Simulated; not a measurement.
# Simulated STM of Ir(110)-(2x1)-S added row, part 3 of 4

What would an STM show on Ir(110)-(2x1)-S added row at several biases?

Plane-wave DFT, LDA, built-in PAW (the session's first sound run).

So far, work function, upper face (eV): step 2 (relaxing the slab) 5.12; step 3 (band densities for the images) 5.11.

## (4) Another functional: hamiltonian.xc = "pbe"

This step: plane-wave DFT, PBE, built-in PAW; Tersoff-Hamann images, but for the change named below.

The geometry is kept and the functional is PBE; other changes against the main runs: but for the change named below files.

The input, input.yaml:

```yaml
crystal:
  lattice:
    - [3.84, 0.0, 0.0]
    - [0.0, 5.4305800795, 0.0]
    - [0.0, 0.0, 23.3305800795]
  atoms:
    - { symbol: Ir, position: [0.0, 0.0, 0.3643287038] }
    - { symbol: Ir, position: [0.0, 0.5, 0.3643287038] }
    - { symbol: Ir, position: [0.5, 0.25, 0.4225203568] }
    - { symbol: Ir, position: [0.5, 0.75, 0.4225203568] }
    - { symbol: Ir, position: [0.0, 0.0, 0.4763626019] }
    - { symbol: Ir, position: [0.0, 0.5, 0.4771210445] }
    - { symbol: Ir, position: [0.5, 0.254917185, 0.5341939409] }
    - { symbol: Ir, position: [0.5, 0.745082815, 0.5341939409] }
    - { symbol: Ir, position: [0.0, 0.0, 0.5867262863] }
    - { symbol: S, position: [0.5, 0.0, 0.6307941408] }
kpoints:
  mp_grid: { grid: [16, 12, 1] }
hamiltonian:
  xc: pbe
scf:
  occupations: { method: fermi_dirac, width: 0.05 }
  convergence: { dr2_threshold: 1.0e-09 }
  n_extra_bands: 22
efield:
  axis: 3
  dipole_correction: true
  ramp_position: 0.97
  ramp_width: 0.06
output:
  band_densities: [{ e_range: [-0.7, 0] }, { e_range: [0, 0.7] }]
  write_potential: true
  write_density: true
  volumetric_format: npy
```

The run is started by

```sh
$ dft run input.yaml --threads 4 --pin off --max-ram 6144MiB --backend cpu --events-out ev --progress --plain --runs-dir out
```

Numbers of over 12 decimals in the logs are rounded to 6 here.

The program printed:

```text
[...]
Crystal: 10 atoms, lattice volume = 486.523 Å³
Basis set: ecut = 420 eV, 9491 PW (Γ)
Bands: 102, of which v1, the nominal top of the filled ones, is band 80 counted from 1 (79 counted from 0)
Symmetry: 4 space group operations
[...]
k-points: 63 of 192
[...]
SCF iter   1: F=—  HF=-108313.780170 eV  |F-HF|=—  |Δ(HF+E_count)|=         —  Δρ=8.26e-3  dr2=1.61e0  ethr=1.77e-3  p=0.050 e·Å  D=1.85e-2 V/Å  ΔV_dip=-0.43 eV  dr2_dipole=3.49e-1  V_vac-E_F(+/−)=4.41/4.84 eV  ⟨swp⟩=8.0  Hψ=29040  notcnv=0  defer=253
[...]
SCF iter  12: F=-108313.708762 eV  HF=-108313.708762 eV  |F-HF|=1.46e-10  |Δ(HF+E_count)|=   1.76e-9  Δρ=1.14e-7  dr2=1.43e-10  ethr=1.00e-12  p=0.011 e·Å  D=4.03e-3 V/Å  ΔV_dip=-0.09 eV  dr2_dipole=2.62e-11  V_vac-E_F(+/−)=4.85/4.95 eV  ⟨swp⟩=3.1  Hψ=13041  notcnv=0
SCF 1 converged in 12 iterations: F = -108313.708762 eV  dr2 = 1.43e-10
[...]
SCF converged after 12 iterations
Free energy (F): -108313.708762 eV
[...]
Internal energy: -108313.602701 eV  (E = F + TS)
E sigma→0 (E₀):  -108313.655732 eV
Entropy (-TS):   -0.106062 eV (-10.606 meV/atom)
Fermi energy:    3.558154 eV
Dipole field:    D = 0.004027 V/Å  (p = 0.010828 e·Å, saw-weighted, corrected)
Work function:   Φ+ = 4.8511 eV   Φ− = 4.9451 eV
[...]
--- Band table (eV; the first three rows and the last of 63) ---
  k-point 0: bands = [... 76 lower, 3.4228, 3.7766, 3.8929, 3.9497, 4.1367, 4.3449, 4.4468, 4.4611, ... 18 higher]
  k-point 1: bands = [... 76 lower, 3.4356, 3.7580, 3.8641, 4.0182, 4.0734, 4.3064, 4.3321, 4.5371, ... 18 higher]
  k-point 2: bands = [... 76 lower, 3.4548, 3.6711, 3.8183, 3.8878, 4.1027, 4.1103, 4.2327, 4.5377, ... 18 higher]
  k-point 62: bands = [... 76 lower, 2.5395, 2.7028, 3.1025, 3.2015, 3.3444, 3.5159, 3.6762, 3.7715, ... 18 higher]
--- Band densities, each state counted as filled ---
  window                                       electrons  max residual (eV)  cut levels
  e_range: [-0.7, 0]                            7.750000             5.2e-6           0
  e_range: [0, 0.7]                             8.552083             4.1e-4           0
```

It took 54 s on 4 threads of Intel Xeon 6975P-C (Granite Rapids), shared host; peak memory 3.5 GiB.

This step gave:

| Item | Value |
| --- | --- |
| energy at zero smearing | -108313.6557 eV |
| work function, upper face | 4.851 eV |
| work function, lower face | 4.945 eV |
| dipole along the normal | 0.01083 e·Å |
| decay constant at -0.7 V | 1.352 Å⁻¹ |
| decay constant at +0.7 V | 1.253 Å⁻¹ |
| step between the vacuum levels | -0.09397 eV |

Tip height over the top atom over a1 and a2. Constant current at the density 1.217e-05 e/Å^3, sample bias -0.7 V.

Ten even steps from '0' (2.06 Å) to '9' (3.40 Å):
```
666777889999999999998877766
666677888999999999988877666
556667788889999998888776665
555566777888888888877766555
444555666777777777766655544
333444556666666666665544433
222333444555555555544433322
111122233344444444333222111
000011122233333333222111000
000000112222222222221100000
000011122233333333222111000
111122233344444444333222111
222333444555555555544433322
333444556666666666665544433
444555666777777777766655544
555566777888888888877766555
556667788889999998888776665
666677888999999999988877666
666777889999999999998877766
666778889999999999998887766
```
Columns: a1 from 0 to 0.963; rows upwards: a2 from 0 to 0.95.

Tip height over the top atom over a1 and a2. Constant current at the density 2.514e-05 e/Å^3, sample bias +0.7 V.

Ten even steps from '_' (2.08 Å) to '@' (3.35 Å):
```
====++++**####%%%%@@@@@@@@@@@@@@@@@@@@%%%%####**++++==
====++++**####%%%%@@@@@@@@@@@@@@@@@@@@%%%%####**++++==
====++++**####%%%%%%@@@@@@@@@@@@@@@@%%%%%%####**++++==
======++****####%%%%%%@@@@@@@@@@@@%%%%%%####****++====
----====++****####%%%%%%%%%%%%%%%%%%%%####****++====--
------====++****########%%%%%%%%########****++====----
::::::--====++++******############******++++====--::::
......::----====++++++************++++++====----::....
______..::::----====++++++++++++++++====----::::..____
______....::----======++++++++++++======----::....____
______..::::----====++++++++++++++++====----::::..____
......::----====++++++************++++++====----::....
::::::--====++++******############******++++====--::::
------====++****########%%%%%%%%########****++====----
----====++****####%%%%%%%%%%%%%%%%%%%%####****++====--
======++****####%%%%%%@@@@@@@@@@@@%%%%%%####****++====
====++++**####%%%%%%@@@@@@@@@@@@@@@@%%%%%%####**++++==
====++++**####%%%%@@@@@@@@@@@@@@@@@@@@%%%%####**++++==
====++++**####%%%%@@@@@@@@@@@@@@@@@@@@%%%%####**++++==
====++****####%%%%@@@@@@@@@@@@@@@@@@@@%%%%####****++==
```
Columns: a1 from 0 to 0.963; rows upwards: a2 from 0 to 0.95.

The work function comes to 4.85 eV, -0.25 eV from the first level.

## (5) Another functional: hamiltonian.xc = "r2scan"

This step: plane-wave DFT, r2SCAN, built-in PAW; Tersoff-Hamann images, but for the change named below.

The geometry is kept and the functional is r2SCAN; other changes against the main runs: but for the change named below files and cutoff 420 → 500.

Edit input.yaml of step 4 so:

```diff
@@ -19,3 +19,3 @@
 hamiltonian:
-  xc: pbe
+  xc: r2scan
 scf:
```

The program printed:

```text
[...]
Crystal: 10 atoms, lattice volume = 486.523 Å³
Basis set: ecut = 500 eV, 12225 PW (Γ), exchange–correlation on 120×160×720 points (64 copies of the dense FFT grid, shifted against one another)
Bands: 102, of which v1, the nominal top of the filled ones, is band 80 counted from 1 (79 counted from 0)
Symmetry: 4 space group operations
[...]
k-points: 63 of 192
[...]
SCF iter   1: F=—  HF=-108437.562698 eV  |F-HF|=—  |Δ(HF+E_count)|=         —  Δρ=9.63e-3  dr2=1.11e0  dr2_τ=3.81e-1  ethr=1.77e-3  p=0.050 e·Å  D=1.85e-2 V/Å  ΔV_dip=-0.43 eV  dr2_dipole=2.31e-1  V_vac-E_F(+/−)=4.72/5.15 eV  ⟨swp⟩=8.1  Hψ=29298  notcnv=0  defer=287
[...]
SCF iter  16: F=-108437.769301 eV  HF=-108437.769301 eV  |F-HF|=2.04e-10  |Δ(HF+E_count)|=  3.06e-10  Δρ=8.81e-8  dr2=1.33e-10  dr2_τ=6.85e-12  ethr=1.00e-12  p=-0.005 e·Å  D=-1.79e-3 V/Å  ΔV_dip=0.04 eV  dr2_dipole=4.13e-12  V_vac-E_F(+/−)=4.97/4.92 eV  ⟨swp⟩=5.5  Hψ=16154  notcnv=0
SCF 1 converged in 16 iterations: F = -108437.769301 eV  dr2 = 1.33e-10
[...]
SCF converged after 16 iterations
an eigenvalue changed by more than its tolerance at an iteration that met the thresholds in force, so the SCF went on 2 times, its first undamped step at iteration 13: the last check found none over its tolerance
Free energy (F): -108437.769301 eV
[...]
Internal energy: -108437.668322 eV  (E = F + TS)
E sigma→0 (E₀):  -108437.718811 eV
Entropy (-TS):   -0.100979 eV (-10.098 meV/atom)
Fermi energy:    3.450346 eV
Dipole field:    D = -0.001795 V/Å  (p = -0.004826 e·Å, saw-weighted, corrected)
Work function:   Φ+ = 4.9657 eV   Φ− = 4.9239 eV
[...]
--- Band table (eV; the first three rows and the last of 63) ---
  k-point 0: bands = [... 76 lower, 3.3390, 3.6719, 3.7538, 3.8962, 4.0235, 4.2809, 4.3598, 4.4219, ... 18 higher]
  k-point 1: bands = [... 76 lower, 3.3260, 3.6441, 3.7413, 3.9607, 3.9628, 4.2158, 4.2692, 4.4964, ... 18 higher]
  k-point 2: bands = [... 76 lower, 3.3432, 3.5491, 3.7057, 3.7851, 4.0070, 4.0430, 4.1662, 4.4961, ... 18 higher]
  k-point 62: bands = [... 76 lower, 2.3698, 2.5467, 3.0020, 3.0909, 3.2272, 3.4350, 3.5823, 3.7086, ... 18 higher]
--- Band densities, each state counted as filled ---
  window                                       electrons  max residual (eV)  cut levels
  e_range: [-0.7, 0]                            7.333333             3.1e-6           0
  e_range: [0, 0.7]                             8.072917             1.9e-4           0
```

Wall time 2.2 min (4 threads); peak memory 4.9 GiB; 8.7 min of CPU time.

This step gave:

```
energy at zero smearing        : -108437.7188 eV
work function, upper face      : 4.966 eV
work function, lower face      : 4.924 eV
dipole along the normal        : -0.004826 e·Å
decay constant at -0.7 V       : 1.385 Å⁻¹
decay constant at +0.7 V       : 1.322 Å⁻¹
step between the vacuum levels : 0.04187 eV
```

Tip height over the top atom over a1 and a2. Constant current at the density 9.054e-06 e/Å^3, sample bias -0.7 V.

Ten even steps from '0' (2.10 Å) to '9' (3.40 Å):
```
666677888999999999999988877666
556667788899999999999888776665
555666778888999999988887766655
445556677788888888888777665554
444455566677777777777666555444
333344455566666666666555444333
222233344455555555555444333222
111112223333444444433332221111
000001112222233333222221110000
000000111122222222222111100000
000001112222233333222221110000
111112223333444444433332221111
222233344455555555555444333222
333344455566666666666555444333
444455566677777777777666555444
445556677788888888888777665554
555666778888999999988887766655
556667788899999999999888776665
666677888999999999999988877666
666677888999999999999988877666
```
Columns: a1 from 0 to 0.967; rows upwards: a2 from 0 to 0.95.

Tip height over the top atom over a1 and a2. Constant current at the density 1.682e-05 e/Å^3, sample bias +0.7 V.

Ten even steps from '0' (2.17 Å) to '9' (3.33 Å):
```
445566788899999999999888766554
445566778899999999999887766554
444566778889999999998887766544
444556677888999999988877665544
334455667788888888888776655443
333445566777788888777766554433
222334455666777777766655443322
111223344555666666655544332211
000112233445555555554433221100
000012233444455555444433221000
000112233445555555554433221100
111223344555666666655544332211
222334455666777777766655443322
333445566777788888777766554433
334455667788888888888776655443
444556677888999999988877665544
444566778889999999998887766544
445566778899999999999887766554
445566788899999999999888766554
445566788899999999999888766554
```
Columns: a1 from 0 to 0.967; rows upwards: a2 from 0 to 0.95.

The work function comes to 4.97 eV, -0.14 eV from the first level.

## (6) A changed input

This step: plane-wave DFT, LDA, built-in PAW; Tersoff-Hamann images.

A run with a changed input: it repeats the earlier run that gave the images with kpoints.mp_grid.grid from [16, 12, 1] to [4, 3, 1]; its output block differs too.

Edit input.yaml of step 5 so:

```diff
@@ -17,5 +17,5 @@
 kpoints:
-  mp_grid: { grid: [16, 12, 1] }
+  mp_grid: { grid: [4, 3, 1] }
 hamiltonian:
-  xc: r2scan
+  xc: lda
 scf:
```

The program printed:

```text
[...]
Crystal: 10 atoms, lattice volume = 486.523 Å³
Basis set: ecut = 420 eV, 9491 PW (Γ)
Bands: 102, of which v1, the nominal top of the filled ones, is band 80 counted from 1 (79 counted from 0)
Symmetry: 4 space group operations
[...]
k-points: 6 of 12
[...]
SCF iter   1: F=—  HF=-105832.557345 eV  |F-HF|=—  |Δ(HF+E_count)|=         —  Δρ=9.15e-3  dr2=1.66e0  ethr=1.77e-3  p=0.050 e·Å  D=1.85e-2 V/Å  ΔV_dip=-0.43 eV  dr2_dipole=4.47e-1  V_vac-E_F(+/−)=4.78/5.21 eV  ⟨swp⟩=8.3  Hψ=2818  notcnv=0  defer=23
[...]
SCF iter  12: F=-105832.476610 eV  HF=-105832.476610 eV  |F-HF|=5.82e-11  |Δ(HF+E_count)|=   1.24e-8  Δρ=2.48e-7  dr2=6.27e-10  ethr=1.00e-12  p=0.016 e·Å  D=5.80e-3 V/Å  ΔV_dip=-0.14 eV  dr2_dipole=6.45e-11  V_vac-E_F(+/−)=5.11/5.25 eV  ⟨swp⟩=15.5  Hψ=2395  notcnv=0
SCF 1 converged in 12 iterations: F = -105832.476610 eV  dr2 = 6.27e-10
[...]
SCF converged after 12 iterations
Free energy (F): -105832.476610 eV
[...]
Internal energy: -105832.343659 eV  (E = F + TS)
E sigma→0 (E₀):  -105832.410135 eV
Entropy (-TS):   -0.132951 eV (-13.295 meV/atom)
Fermi energy:    3.246386 eV
Dipole field:    D = 0.005793 V/Å  (p = 0.015576 e·Å, saw-weighted, corrected)
Work function:   Φ+ = 5.1107 eV   Φ− = 5.2459 eV
[...]
--- Band table (eV; the first three rows and the last of 6) ---
  k-point 0: bands = [... 76 lower, 3.1061, 3.5058, 3.6286, 3.6554, 3.8695, 4.0537, 4.1293, 4.2063, ... 18 higher]
  k-point 1: bands = [... 76 lower, 2.7974, 2.8944, 3.0859, 3.2458, 3.4696, 3.5491, 3.6535, 3.7477, ... 18 higher]
  k-point 2: bands = [... 76 lower, 2.8092, 3.0589, 3.2750, 3.3655, 3.4604, 3.6918, 4.0273, 4.1934, ... 18 higher]
  k-point 5: bands = [... 76 lower, 2.5147, 2.5581, 2.9185, 2.9436, 3.1731, 3.2965, 3.3425, 3.4101, ... 18 higher]
--- Band densities, each state counted as filled ---
  window                                       electrons  max residual (eV)  cut levels
  e_range: [-0.7, 0]                            7.500000             4.9e-6           0
  e_range: [0, 0.7]                             7.666667             1.4e-4           0
```

Elapsed: 5.3 s, on 4 threads; peak memory 1.3 GiB.

| quantity | this run | earlier run | difference |
| --- | --- | --- | --- |
| work function, upper face (eV) | 5.111 | 5.106 | 0.0048 |
| work function, lower face (eV) | 5.246 | 5.310 | -0.064 |
| dipole along the normal (e·Å) | 0.01558 | 0.02351 | -0.0079 |
| decay constant at -0.7 V (Å⁻¹) | 1.354 | 1.384 | -0.030 |
| corrugation at -0.7 V, setpoint from 3 Å (Å) | 1.315 | 1.323 | -0.0077 |
| decay constant at +0.7 V (Å⁻¹) | 1.353 | 1.292 | 0.061 |
| corrugation at +0.7 V, setpoint from 3 Å (Å) | 1.441 | 1.252 | 0.19 |

What moves beyond 0.01 in its unit (for the dipole 0.5 % and 5e-5 e·Å, for corrugations under 0.1 Å a tenth of their size): dipole along the normal (-0.00793 e·Å), corrugation at +0.7 V, setpoint from 3 Å (+0.189 Å), work function, lower face (-0.0641 eV), decay constant at +0.7 V (+0.0615 Å⁻¹) and decay constant at -0.7 V (-0.03 Å⁻¹).

The change shows in the results, which are not taken further.

(Continued in part 4 of 4.)

[Logs are printed without paths, hosts, clocks, repeated set-up lines and the standing remarks that a program may print on its own settings, such as how far it seeks lower states.]

[Hosts, paths, dates, database ids (printed as entryN), source tags and the programs' standing remarks are cut or masked in the printed files.]
